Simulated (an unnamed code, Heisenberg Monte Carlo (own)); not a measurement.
**1 ML Ni on Au(001), 2 substrate layers: checking a spin model with pencil and paper**

The couplings of 1 ML Ni on Au(001), 2 substrate layers come from one DFT run. What ordering temperature do they give in mean field, and can the program's values be reproduced by hand?

Main program and level: unnamed code; PBE; plane-wave spin-polarised DFT, collinear, PAW, exchange couplings from one run's states; PAW set soft_1.

In doubt: couplings from runs with rigid moments are approximate, which bears on exchange couplings and what follows from them.

### 1. The starting structure

The cell holds 3 atoms: 2 Au and 1 Ni. Cell: a = 2.878 Å, b = 2.878 Å, c = 17.777 Å, α = 90.0°, β = 90.0°, γ = 90.0°. pseudomorphic film on a typed substrate lattice, hard-sphere layer spacings, unrelaxed, 14 A of vacuum. Vacuum lies along c.

### 2. The couplings

Input file input.yaml:

```yaml
crystal:
  lattice:
    - [2.877925, 0.0, 0.0]
    - [0.0, 2.877925, 0.0]
    - [0.0, 0.0, 17.777301]
  atoms:
    - { symbol: Au, position: [0.0, 0.0, 0.393761] }
    - { symbol: Au, position: [0.5, 0.5, 0.508232] }
    - { symbol: Ni, position: [0.0, 0.0, 0.606239], spin: 0.7 }
magnetization:
  spin_polarized: true
kpoints:
  mp_grid: { grid: [16, 16, 1] }
  band_path:
    path: [[0.0, 0.0, 0.0], [0.0, 0.5, 0.0], [0.5, 0.5, 0.0], [0.0, 0.0, 0.0]]
    npoints: 11
hamiltonian:
  xc: pbe
  pseudopotentials: { kind: paw, paw: { folder: soft_1 } }
scf:
  occupations: { method: fermi_dirac, width: 0.1 }
  lower_state_search: "off"
output:
  write_bands: true
  eigenstates:
    nscf_kmesh: { grid: [24, 24, 1] }
    top_band: c56
    exchange_couplings: { magnetic: [{ species: Ni }] }
checkpoint:
  read: ground.run
```

The run is started by

```console
dft run input.yaml --threads 4 --pin off --max-ram 8192MiB --backend cpu --events-out ev --progress --plain --runs-dir out
```

Numbers of over 12 decimals in the logs are rounded to 6 here.

The program printed:

```text
[...]
k-point 0 ↑: bands = [... 24 lower, 0.8366, 1.5836, 1.9280, 1.9280, 1.9419, 2.2794, 4.6563, 7.2727, ... 3 higher]
  k-point 1 ↑: bands = [... 24 lower, 0.8339, 1.5990, 1.8626, 1.9210, 1.9471, 2.4181, 4.8242, 7.3411, ... 3 higher]
  k-point 2 ↑: bands = [... 24 lower, 0.9004, 1.6086, 1.7321, 1.8945, 1.9663, 2.7660, 5.2687, 7.5457, ... 3 higher]
  k-point 44 ↓: bands = [... 24 lower, 2.1322, 2.6007, 2.9533, 5.3346, 5.3346, 8.2555, 8.4850, 8.8657, ... 3 higher]
[key lines of the parts left out:]
SCF converged after 3 iterations
Magnetization: 0.6838 μB (28.3419 up, 27.6581 down)
Free energy (F): -32140.320808 eV
Fermi energy:    2.713275 eV
```

Elapsed: 5.5 min, on 4 threads of Arm Neoverse V2, shared host; peak memory 2.2 GiB.

This run about the ferromagnetic state, at constrained moments, gave the couplings below. The convention is E = −Σ J_ij e_i·e_j over ordered pairs of unit vectors, so every pair counts twice and J > 0 favours parallel moments. The Ni atoms that carry the moments see the same couplings, so one of them stands for all; s is +1 for neighbours whose moment is parallel in this state and −1 for opposed ones.

```tsv
distance (Å)	neighbours z	s	J (meV)
2.88	4	+1	5.55
4.07	4	+1	-0.0518
```

Shells beyond 4.07 Å are left out: from this cut on the running sum stays, over the next shells, within 2.5 % of the sum out to 8.1 Å, so closeness to the program's value is partly built in; the exercise shows the formula.

### 3. The molecular field

Replace the neighbours of one spin by their thermal mean, ⟨e_j⟩ = s_j m ẑ. Since each pair enters the energy twice, the spin feels E = −h e_z with h = 2 J₀ m and J₀ = Σ z s J. A classical unit vector in this field has m = L(h/k_BT), and the Langevin function starts as L(x) ≈ x/3. A solution with m ≠ 0 first appears where 2 J₀/(3 k_BT) = 1.

| distance (Å) | z × s × J | term (meV) | running J₀ (meV) | 2 J₀/3k_B (K) |
| --- | --- | --- | --- | --- |
| 2.88 | 4 × (+1) × (5.55) | 22.2 | 22.2 | 172 |
| 4.07 | 4 × (+1) × (-0.0518) | -0.207 | 22.0 | 170 |

With k_B = 0.08617 meV/K: T = 2 × 21.99 / (3 × 0.08617) = 170 K. The program, summing all shells, gives 168 K.

### 4. A magnon energy

A small precession e_i ∝ exp(iq·R_i) about the ferromagnet obeys ħω(q) = (2g/μ)[J(0) − J(q)], without damping, with g = 2, μ = 0.6894 the moment in Bohr magnetons that a rotation carries, and J(q) = Σ J cos(q·R). At the point M, q = (0.500, 0.500, 0.000) in fractions of the reciprocal vectors:

| distance (Å) | z | Σ cos(q·R) | (z − Σ cos) × J (meV) |
| --- | --- | --- | --- |
| 2.88 | 4 | -4.00 | 44.4 |
| 4.07 | 4 | 4.00 | 0 |

The sum is 44.4 meV, so ħω = 4 × 44.4 / 0.6894 = 258 meV. The program's branch has 254 meV there.

### 5. Energies of other orders

The energy of a collinear order is −Σ z s J a spin, with the signs s of that order. Summed by program over every pair out to 8.1 Å, against the free energies of self-consistent runs at a smearing of 0.1 eV (meV a magnetic atom, above «ferro +»; q in fractions of the reciprocal vectors of the smallest cell):

| typed order | from the couplings | self-consistent | largest moment (μB) |
| --- | --- | --- | --- |
| antiferro q=(0,1/2,0) +− | 21.6 | 19.9 | 0.61 |
| antiferro q=(1/2,1/2,0) +− | 44.0 | 33.2 | 0.22 |

### 6. Outcome

```json
{"J₀ from the table": "22.0 meV", "mean-field temperature by hand": "170 K", "mean-field temperature of the program": "168 K", "magnon at M, by hand and by the program": "258 and 254 meV"}
```

The table gives J₀ = 22.0 meV and a mean-field temperature of 170 K, 1.3 % from the program's value. Summed by distance, the neighbours at 2.88 Å support the order most, with 22.2 meV. The couplings miss the energies of the other orders by up to 32 %; leaving out the last 1 Å of pairs moves the sums by under 0.01 meV.

What this leaves open: Isotropic couplings in fewer than three dimensions give no order above 0 K, so the mean-field number is a scale of the couplings and no transition. Couplings at another state differ pair by pair by 16 % of their summed size (both at constrained moments), so a Heisenberg model is only rough here. In sibling runs with other settings (the kind of rotation; 1 of 1 at rigid moments) this order has 156 K in mean field. This exercise is set only for crystals whose listed pairs give the program's mean-field value within 4 %, so that agreement is no test of the method. Temperatures are for classical spins of fixed length. The program's own search for lower states was off in the run that this rests on.

[Logs and program files are shortened in this print: banners, set-up blocks, solver, clock and traceback lines can be left out without a mark of their own.]

[Logs are printed without paths, hosts, clocks, repeated set-up lines and the standing remarks that a program may print on its own settings, such as how far it seeks lower states.]

[Hosts, paths, dates, database ids (printed as entryN), source tags and the programs' standing remarks are cut or masked in the printed files.]

[Where a cell is said to come from a database of computed structures, the database is the Materials Project.]
